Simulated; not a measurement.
# Rh(111) / 2 × (2 Zn(0001), 2 Rh(111)) / Rh(111): do interface resistances add?, part 3 of 3

Wanted: transmission through repeats of Rh(111) / 2 × (2 Zn(0001), 2 Rh(111)) / Rh(111).

unnamed code; plane-wave DFT, PBE, PAW files; ballistic transport by layer matching (Landauer), zero bias.

So far, transmission per spin nearest the Fermi level: step 2 (with 2 films) 0.480; step 3 (18 atoms, bilayers 3) 0.434; step 4 (22 atoms, bilayers 4) 0.406; step 5 (26 atoms, bilayers 5) 0.402.

**7. With 3 films**

The same run once more with an input made wrong on purpose.

This step: plane-wave DFT, PBE, PAW files; ballistic transport by layer matching (Landauer), zero bias; changed: scf.occupations = {"method": "fixed"}, scf.max_iter = 100.

System of this step: Rh(111) / 3 × (2 Zn(0001), 2 Rh(111)) / Rh(111). The cell holds 18 atoms: 12 Rh and 6 Zn. Its edges and angles: a = 2.689 Å, b = 2.689 Å, c = 40.921 Å, α = 90.0°, β = 90.0°, γ = 120.0°. It derives from Rh and Zn. Regions: lead, 8 atoms (8 Rh); films, 10 atoms (6 Zn and 4 Rh). The structure is stacked along c, and the current runs across the ab planes.

Input file input.yaml:

```yaml
crystal:
  lattice:
    - [2.6891977995, 0.0, 0.0]
    - [-1.3445988998, 2.3289136102, 0.0]
    - [0.0, 0.0, 40.9206970089]
  atoms:
    - { symbol: Rh, position: [0.0, 0.0, 0.0268289762] }
    - { symbol: Rh, position: [0.3333333333, 0.6666666667, 0.0804869285] }
    - { symbol: Rh, position: [0.6666666667, 0.3333333333, 0.1341448808] }
    - { symbol: Rh, position: [0.0, 0.0, 0.1878028331] }
    - { symbol: Zn, position: [0.3333333333, 0.6666666667, 0.2443071903] }
    - { symbol: Zn, position: [0.6666666667, 0.3333333333, 0.3036579523] }
    - { symbol: Rh, position: [0.0, 0.0, 0.3601623095] }
    - { symbol: Rh, position: [0.3333333333, 0.6666666667, 0.4138202618] }
    - { symbol: Zn, position: [0.6666666667, 0.3333333333, 0.470324619] }
    - { symbol: Zn, position: [0.0, 0.0, 0.529675381] }
    - { symbol: Rh, position: [0.3333333333, 0.6666666667, 0.5861797382] }
    - { symbol: Rh, position: [0.6666666667, 0.3333333333, 0.6398376905] }
    - { symbol: Zn, position: [0.0, 0.0, 0.6963420477] }
    - { symbol: Zn, position: [0.3333333333, 0.6666666667, 0.7556928097] }
    - { symbol: Rh, position: [0.6666666667, 0.3333333333, 0.8121971669] }
    - { symbol: Rh, position: [0.0, 0.0, 0.8658551192] }
    - { symbol: Rh, position: [0.3333333333, 0.6666666667, 0.9195130715] }
    - { symbol: Rh, position: [0.6666666667, 0.3333333333, 0.9731710238] }
kpoints:
  mp_grid: { grid: [16, 16, 1] }
hamiltonian:
  xc: pbe
scf:
  occupations: { method: fixed }
  max_iter: 100
output:
  transmission:
    leads: [[0, 1]]
    kmesh: [32, 32]
    e_range: [-0.27, 0.27]
    de: 0.036
  write_potential: true
  write_density: true
  volumetric_format: npy
```

Started as:

```bash
> dft run input.yaml --threads 4 --pin off --max-ram 8192MiB --backend cpu --events-out ev --progress --plain --runs-dir out
```

Numbers of over 12 decimals in the logs are rounded to 6 here.

The log of the run:

```text
Engine: dft, aarch64-unknown-linux-gnu
Pseudopotentials: kind: paw
Pseudopotential: Rh, paw, valence charge 17, recommended cutoff 420 eV (normal), Rh.paw
Pseudopotential: Zn, paw, valence charge 12, recommended cutoff 420 eV (normal), Zn.paw
Functional definition: PBE
  parameter kappa = 0.804
  parameter beta = 0.066725
  exchange = pbe_x(kappa = kappa, mu = beta*pi^2/3)
  correlation = pbe_c(beta = beta)
Crystal: 18 atoms, lattice volume = 256.283 Å³
Basis set: ecut = 420 eV, 5099 PW (Γ)
Bands: 166, of which v1, the nominal top of the filled ones, is band 138 counted from 1 (137 counted from 0)
Symmetry: 12 space group operations
Space group: P-3m1 (ITA 164), of the structure as read, at distance tolerance 6.4e-5 Å
k-points: 30 of 256
Non-local potential: Rh, projectors of the file, l = 0: 3, l = 1: 2, l = 2: 2, l = 3: 1
Non-local potential: Zn, projectors of the file, l = 0: 2, l = 1: 2, l = 2: 3, l = 3: 1
PAW form: soft (Blöchl's): semilocal exchange-correlation on the pseudo side does not see the compensation charge
PAW one-centre angular grid: Rh, 590 points (default); XC on 64 Gauss nodes
PAW one-centre angular grid: Zn, 590 points (default); XC on 64 Gauss nodes
Initial density: superposition of atomic densities (neutral atoms: chi_scale 0, normalization atom), corrected by the library's trained network
Initial wavefunctions: pseudopotential atomic-orbital guess
Functional: x = pbe(κ = 0.804, μ = 0.219515), c = pbe(β = 0.066725)
SCF iter   1: F=—  HF=-96745.616347 eV  |F-HF|=—  |Δ(HF+E_count)|=         —  Δρ=2.87e-2  dr2=5.77e0  ethr=1.77e-3  ⟨swp⟩=4.3  Hψ=14920  notcnv=0  defer=663
preconditioner: auto → Resta (q_TF=auto, 2.762 Å⁻¹)  ε∞=13.5  [insulator: Δε(μ)=0.002 eV  Ē_g=8.814 eV  n_scr=76 (ndim 8)  ℏωp=31.1 eV  f_vac=0.000  ε∞_Penn≈13.5]
SCF iter   2: F=—  HF=-96749.145975 eV  |F-HF|=—  |Δ(HF+E_count)|=    3.53e0  Δρ=1.03e-1  dr2=1.72e3  ethr=1.77e-3  ⟨swp⟩=2.0  Hψ=5881  notcnv=0  defer=689  recentre
SCF iter   3: F=—  HF=-96745.629984 eV  |F-HF|=—  |Δ(HF+E_count)|=    3.52e0  Δρ=3.07e-2  dr2=6.39e1  ethr=1.77e-3  ⟨swp⟩=2.7  Hψ=9498  notcnv=0  defer=656
SCF iter   4: F=—  HF=-96745.527511 eV  |F-HF|=—  |Δ(HF+E_count)|=   1.02e-1  Δρ=2.11e-2  dr2=3.77e0  ethr=1.77e-3  ⟨swp⟩=1.1  Hψ=4965  notcnv=0  defer=596
SCF iter   5: F=—  HF=-96745.501854 eV  |F-HF|=—  |Δ(HF+E_count)|=   2.57e-2  Δρ=1.87e-2  dr2=6.79e-1  ethr=1.36e-3  ⟨swp⟩=1.0  Hψ=4867  notcnv=0  defer=600
SCF iter   6: F=—  HF=-96745.466836 eV  |F-HF|=—  |Δ(HF+E_count)|=   3.50e-2  Δρ=1.37e-2  dr2=4.73e-1  ethr=2.46e-4  ⟨swp⟩=1.1  Hψ=4640  notcnv=0  defer=622
SCF iter   7: F=—  HF=-96745.449768 eV  |F-HF|=—  |Δ(HF+E_count)|=   1.71e-2  Δρ=9.41e-3  dr2=1.84e0  ethr=1.71e-4  ⟨swp⟩=2.0  Hψ=4820  notcnv=0  defer=748  recentre
[...]
SCF iter  21: F=—  HF=-96745.436432 eV  |F-HF|=—  |Δ(HF+E_count)|=   1.99e-6  Δρ=4.35e-5  dr2=5.23e-5  ethr=2.24e-8  ⟨swp⟩=1.7  Hψ=4527  notcnv=0  defer=616
SCF iter  22: F=—  HF=-96745.436432 eV  |F-HF|=—  |Δ(HF+E_count)|=   3.06e-7  Δρ=1.83e-5  dr2=2.06e-6  ethr=1.90e-8  ⟨swp⟩=1.0  Hψ=4364  notcnv=0  defer=616
SCF iter  23: F=—  HF=-96745.436432 eV  |F-HF|=—  |Δ(HF+E_count)|=   3.46e-9  Δρ=1.28e-5  dr2=6.31e-7  ethr=7.48e-10  ⟨swp⟩=1.1  Hψ=4373  notcnv=0  defer=616
SCF iter  24: F=—  HF=-96745.436432 eV  |F-HF|=—  |Δ(HF+E_count)|=   3.18e-8  Δρ=1.27e-5  dr2=2.99e-6  ethr=2.29e-10  ⟨swp⟩=1.9  Hψ=4610  notcnv=0  defer=616  recentre
SCF iter  25: F=—  HF=-96745.436432 eV  |F-HF|=—  |Δ(HF+E_count)|=   1.38e-8  Δρ=7.53e-6  dr2=5.13e-7  ethr=2.29e-10  ⟨swp⟩=1.8  Hψ=4636  notcnv=0  defer=616
SCF iter  26: F=-96745.436432 eV  HF=-96745.436432 eV  |F-HF|=7.22e-8  |Δ(HF+E_count)|=   4.50e-9  Δρ=4.96e-6  dr2=9.02e-8  ethr=3.62e-11  ⟨swp⟩=7.4  Hψ=16749  notcnv=0
WARN: a fill by count may have filled part of one level: at k-index 0 the highest filled band, 17.259298 eV, and the lowest empty band, 17.259473 eV, stand 1.742e-4 eV apart, within the solve's uncertainty, 3.162e-4 eV. If they are one level, whatever splits it, however little, can move the result. A smearing (`scf.occupations.method` with a `width`) well over the split that the run's distortions make, where the deck [...]
SCF 1 converged in 26 iterations: F = -96745.436432 eV  dr2 = 9.02e-8
[...]
WARN: output.transmission: not made: transmission: the occupations are fixed, or their smearing has no width, and the bands show no gap above the filled ones: solve more bands, or use a smearing of finite width. The run goes on to what it still can, and will not end as completed
SCF converged after 26 iterations
Free energy (F): -96745.436432 eV
Harris-Foulkes:  -96745.436432 eV  (|F-HF|=7.22e-8)
Internal energy: -96745.436432 eV  (E = F + TS)
E sigma→0 (E₀):  -96745.436432 eV
Fermi energy:    18.983637 eV
--- Per-component energies (eV) ---
  E_band       = -1018.186016
  E_kinetic    = 7671.166867
  E_local      = -50913.008521  (includes V_loc(G=0)·N_el)
  E_nonlocal   = 7928.923097
  E_hartree    = 21782.018117
  E_xc         = -3488.670765
  E_vxc        = -3658.069401  (∫ρ·V_xc dr)
  E_paw        = -53996.942619  (= ΣΔE_a)
  E_vpaw       = -5611.241170  (= ΣTr[D̂ρ^β])
  E_aug_tail   = 0.008215  (compensation charges beyond the density's cutoff)
  E_ewald      = -25728.930824
  E_smearing   = -0.000000  (= −TS)
  E_closure    = 0.000000  (closes the sum)
  Σ components = -96745.436432   (vs F -96745.436432, Δ=0.00e0)
--- Band table (eV; the first three rows and the last of 30) ---
  k-point 0: bands = [... 134 lower, 17.2470, 17.2470, 17.2593, 17.2593, 17.2595, 17.2595, 17.3399, 17.3420, ... 24 higher]
  k-point 1: bands = [... 134 lower, 17.1461, 17.1825, 17.2183, 17.2186, 17.2356, 17.2746, 17.2998, 17.4025, ... 24 higher]
  k-point 2: bands = [... 134 lower, 16.9548, 17.0042, 17.0099, 17.1272, 17.1275, 17.2085, 17.2723, 17.2934, ... 24 higher]
  k-point 29: bands = [... 134 lower, 18.4999, 18.5552, 18.5633, 18.6777, 18.7239, 18.7594, 18.8045, 19.9533, ... 24 higher]
Error: transmission: the occupations are fixed, or their smearing has no width, and the bands show no gap above the filled ones: solve more bands, or use a smearing of finite width
```

It took 42 s on 4 threads of Arm Neoverse V2, shared host; peak memory 1.6 GiB.

The run ended with an error after its SCF cycle had converged; no result of it is taken.

The program's message: “Error: transmission: the occupations are fixed, or their smearing has no width, and the bands show no gap above the filled ones: solve more bands, or use a smearing of finite width”

The fault put into the input: fixed occupations whatever the gap (scf.occupations = {"method": "fixed"}).

**8. Results**

```
area resistance, 2 films : 1.21 fΩ m²
area resistance, 3 films : 1.40 fΩ m²
area resistance, 4 films : 1.51 fΩ m²
area resistance, 5 films : 1.51 fΩ m²
```

The stack adds 1.2 fΩ m² with 2 films and 1.5 fΩ m² with 5. From 3 films on no step exceeds the two runs' error estimates together, so further interfaces add little that these runs resolve. Atoms sit on ideal sites and aren't relaxed. The program's estimate of the error from the leads' steps alone runs to 1355 %, although the steps are small; only longer leads would test it. Zn(0001) is stretched by 0.92 % in plane to fit Rh(111), at its own atomic volume.

[Logs are printed without paths, hosts, clocks, repeated set-up lines and the standing remarks that a program may print on its own settings, such as how far it seeks lower states.]

[Hosts, paths, dates, database ids (printed as entryN), source tags and the programs' standing remarks are cut or masked in the printed files.]
